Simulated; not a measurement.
# BiBr3 bilayer (AA) in a perpendicular field, part 2 of 2

What dipole does a perpendicular field induce in the BiBr3 bilayer (AA), and does the gap follow? A positive field points along +c.

Plane-wave DFT, PBE-D3(BJ), built-in PAW.

So far, gap along the path (eV): step 3 (atoms held, field 0, start network) 2.82; step 5 (field -0.05 V/Å) 2.80; step 6 (field 0.1 V/Å) 2.76; step 7 (field 0.2 V/Å) 2.62; step 8 (field 0.3 V/Å) 2.47.

## (9) Response, atoms held

This step: plane-wave DFT, PBE-D3(BJ), built-in PAW; response to a field along the normal, atoms held.

The dipoles give the slope, and the difference of two potentials shows where the field is screened.

This step gave:

```
equivalent conductor thickness p/(ε₀AE) : 9.727 Å
distance between the outer atoms        : 9.777 Å
```

Table of dipole of the cell by applied field:

```
applied field (V/Å)  dipole of the cell (e·Å)
             -0.050                    -0.119
              0.000                    5.6e-6
              0.050                     0.119
              0.100                     0.238
              0.200                     0.476
              0.300                     0.715
```

Local field over the applied field, running mean. From the potentials at -0.05 and 0.05 V/Å; running mean over 2.5 Å. The local field over applied field by z:

z (Å), local field over applied field and a bar from the least value:
```
      4.5      0.999 ##############################
      5.0      0.998 ##############################
      5.5      0.993 ##############################
      6.0      0.979 #############################
      6.5      0.939 ############################
      7.0      0.849 #########################
      7.5      0.708 ####################
      8.0      0.540 ###############
      8.5      0.371 #########
      9.0      0.230 ####
      9.5      0.149 #
     10.0      0.117 
     10.5      0.105 
     11.0      0.108 
     11.5      0.123 #
     12.0      0.164 ##
     12.5      0.252 #####
     13.0      0.361 #########
     13.5      0.438 ###########
     14.0      0.454 ############
     14.5      0.411 ##########
     15.0      0.313 #######
     15.5      0.207 ###
     16.0      0.141 #
     16.5      0.115 
     17.0      0.105 
     17.5      0.109 
     18.0      0.127 #
     18.5      0.177 ##
     19.0      0.287 ######
     19.5      0.445 ###########
     20.0      0.616 #################
     20.5      0.776 ######################
     21.0      0.897 ###########################
     21.5      0.961 #############################
     22.0      0.987 ##############################
     22.5      0.996 ##############################
     23.0      0.999 ##############################
     23.5      1.000 ##############################
```

The induced electron density oscillates, so the rows of the table below give means over windows of 3.04 Å about each position, cut where the curve ends. Its maxima inside the range that stand out by 2 % of the span (Å: e/Å³ per V/Å): 8.1: 0.00346, 11.1: 7.0e-4, 14.6: 0.00280, 17.6: 6.5e-4. Its minima: 10.1: -6.5e-4, 13.2: -0.00280, 16.6: -7.0e-4, 19.7: -0.00346.

Electrons, planar mean, per unit field. Table of induced electron density by z; means over each step:

z (Å), induced electron density (e/Å³ per V/Å) and a bar from the least value:
```
     5.57    0.00015 ################
     8.61    0.00147 ##############################
    11.65   -0.00058 ########
    14.69    0.00064 #####################
    17.73   -0.00035 ###########
    20.77   -0.00133
```

The smaller of the gaps on the path and on the k-mesh, counted as 0 under 0.03 eV. Table of gap by applied field:

```csv
applied field (V/Å),gap (eV)
-0.050,2.80
0.000,2.82
0.050,2.80
0.100,2.76
0.200,2.62
0.300,2.47
```

By hand: between -0.05 and 0.05 V/Å the dipole changes by 0.2382 e·Å, a slope of 2.382 e·Å²/V. A perfect conductor of thickness t has p = ε₀AEt, so t = 180.95 × 2.382 / 44.305 = 9.73 Å (e/ε₀ = 180.95 V·Å, A in Å²).

The induced dipole is that of a conductor 9.73 Å thick.

## (10) The same run with other settings

This step: plane-wave DFT, PBE-D3(BJ), built-in PAW.

A run with a changed input: it repeats the earlier run at 0.05 V/Å with scf.eigensolver.kind to davidson, basis.precision to f64 and basis.ecutrho_ratio to 4.

input.yaml reads:

```yaml
crystal:
  lattice:
    - [7.1525477457, 0.0, 0.0]
    - [-3.5762738729, 6.1942880496, 0.0]
    - [0.0, 0.0, 27.7768021504]
  atoms:
    - { symbol: Br, position: [0.6539081727, 0.0, 0.3240113801] }
    - { symbol: Br, position: [0.0, 0.6539081727, 0.3240113801] }
    - { symbol: Br, position: [0.3460918273, 0.3460918273, 0.3240113801] }
    - { symbol: Bi, position: [0.3333333333, 0.6666666667, 0.3848840513] }
    - { symbol: Bi, position: [0.6666666667, 0.3333333333, 0.3848840513] }
    - { symbol: Br, position: [0.3345756993, 0.0, 0.4439557916] }
    - { symbol: Br, position: [0.0, 0.3345756993, 0.4439557916] }
    - { symbol: Br, position: [0.6654243007, 0.6654243007, 0.4439557916] }
    - { symbol: Br, position: [0.6654243007, 0.0, 0.5560442084] }
    - { symbol: Br, position: [0.0, 0.6654243007, 0.5560442084] }
    - { symbol: Br, position: [0.3345756993, 0.3345756993, 0.5560442084] }
    - { symbol: Bi, position: [0.3333333333, 0.6666666667, 0.6151159487] }
    - { symbol: Bi, position: [0.6666666667, 0.3333333333, 0.6151159487] }
    - { symbol: Br, position: [0.3460918273, 0.0, 0.6759886199] }
    - { symbol: Br, position: [0.0, 0.3460918273, 0.6759886199] }
    - { symbol: Br, position: [0.6539081727, 0.6539081727, 0.6759886199] }
kpoints:
  mp_grid: { grid: [12, 12, 1] }
  band_path:
    path: [[0, 0, 0], [0.5, 0, 0], [0.33333333, 0.33333333, 0], [0, 0, 0]]
    npoints: 16
hamiltonian:
  xc: pbe
  dispersion: d3bj
scf:
  occupations: { method: fermi_dirac, width: 0.02585 }
  convergence: { dr2_threshold: 1.0e-10 }
  eigensolver: { kind: davidson }
efield:
  axis: 3
  dipole_correction: true
  ramp_position: 0.97
  ramp_width: 0.06
  amplitude: 0.05
output:
  write_potential: true
  write_density: true
  volumetric_format: npy
basis:
  precision: f64
  ecutrho_ratio: 4
```

Command:

```bash
> dft run input.yaml --threads 4 --pin off --max-ram 12288MiB --backend cpu --events-out ev --progress --plain --runs-dir out
```

Elapsed: 5.6 min, on 4 threads of Arm Neoverse V1, shared host; peak memory 4.3 GiB; 22 min of CPU time.

Numbers from this step:

| Quantity | Value |
| --- | --- |
| gap on the k-mesh | 2.804 eV |
| dipole along the normal | 0.1191 e·Å |
| gap along the path | 2.803 eV |
| smallest direct gap along the path | 2.810 eV |
| gap, the smaller of path and mesh | 2.803 eV |

The electronic bands at the labelled points (eV, zero at the Fermi level of the run, which the smearing sets inside the gap):

```
  point  band 69  band 70  band 71  band 72  band 73  band 74  band 75  band 76
      Γ    -1.75    -1.75    -1.53    -1.45     1.36     1.52     2.08     2.08
halfway    -1.66    -1.57    -1.54    -1.46     1.68     1.80     2.09     2.18
      M    -1.72    -1.62    -1.57    -1.49     1.82     1.96     1.99     2.09
halfway    -1.76    -1.69    -1.60    -1.51     1.77     1.89     1.96     2.06
      K    -1.74    -1.74    -1.58    -1.58     1.76     1.76     2.00     2.00
halfway    -1.66    -1.60    -1.54    -1.47     1.67     1.85     2.12     2.16
      Γ    -1.75    -1.75    -1.53    -1.45     1.36     1.52     2.08     2.08
```

```
                               quantity  this run  earlier run  difference
          dipole along the normal (e·Å)    0.1191       0.1191     -1.1e-6
                gap along the path (eV)     2.803        2.803           0
smallest direct gap along the path (eV)     2.810        2.810           0
                 gap on the k-mesh (eV)     2.804        2.804     -2.8e-7
```

Nothing in the table moves by 0.01 in its unit (for the dipole 0.5 % and 5e-5 e·Å). The run took 16 SCF cycles against 13.

On this path the gap is nearly direct (within 0.01 eV), 2.80 eV, with the valence top between Γ and M and the conduction bottom at Γ.

## (11) Varying the input: scf.convergence.dr2_threshold = 1e-06

Another changed input: it repeats the earlier run at 0.05 V/Å with scf.convergence.dr2_threshold from 1e-10 to 1e-06.

Changes to input.yaml since step 10:

```diff
@@ -32,4 +32,3 @@
   occupations: { method: fermi_dirac, width: 0.02585 }
-  convergence: { dr2_threshold: 1.0e-10 }
-  eigensolver: { kind: davidson }
+  convergence: { dr2_threshold: 1.0e-06 }
 efield:
@@ -44,4 +43 @@
   volumetric_format: npy
-basis:
-  precision: f64
-  ecutrho_ratio: 4
```

It took 3.2 min on 4 threads; peak memory 4.3 GiB; 13 min of CPU time.

This step gave:

```
dipole along the normal : 0.1187 e·Å
```

Electronic bands along the path, in eV, zero at the Fermi level of the run, which the smearing sets inside the gap:

(Unchanged from step 10.)

| quantity | this run | earlier run | difference |
| --- | --- | --- | --- |
| dipole along the normal (e·Å) | 0.1187 | 0.1191 | -3.6e-4 |
| gap along the path (eV) | 2.803 | 2.803 | 3.1e-5 |
| smallest direct gap along the path (eV) | 2.810 | 2.810 | 1.9e-5 |
| gap on the k-mesh (eV) | 2.804 | 2.804 | 3.6e-5 |

Nothing in the table moves by 0.01 in its unit (for the dipole 0.5 % and 5e-5 e·Å). The run took 9 SCF cycles against 13.

On this path the gap is nearly direct (within 0.01 eV), 2.80 eV, with the valence top between Γ and M and the conduction bottom at Γ.

## (12) Results

* gap without field: 2.82 eV
* ionisation energy, upper face: 7.09 eV
* electron affinity, upper face: 4.27 eV
* equivalent conductor thickness, atoms held: 9.73 Å

**Reading.** The induced dipole equals that of a perfect conductor 9.73 Å thick, while the outer atoms lie 9.78 Å apart; an out-of-plane ε follows only once a thickness t is chosen, by 1 − 1/ε = 9.73 Å / t. The gap goes from 2.82 eV to 2.47 eV at 0.3 V/Å. In a field the lowest empty level of a wide-gap layer can be a state in the vacuum, whose place depends on the cell. Semilocal functionals give gaps that are too small, and excitons are not included. Spin-orbit coupling is left out, which matters for the bands of elements this heavy.

[Logs are printed without paths, hosts, clocks, repeated set-up lines and the standing remarks that a program may print on its own settings, such as how far it seeks lower states.]

[Hosts, paths, dates, database ids (printed as entryN), source tags and the programs' standing remarks are cut or masked in the printed files.]

[Maps of the electrostatic potential energy from the program leave out the sawtooth potential of an applied field or a dipole correction, so their vacuum need not be flat; planar profiles and work functions include it.]
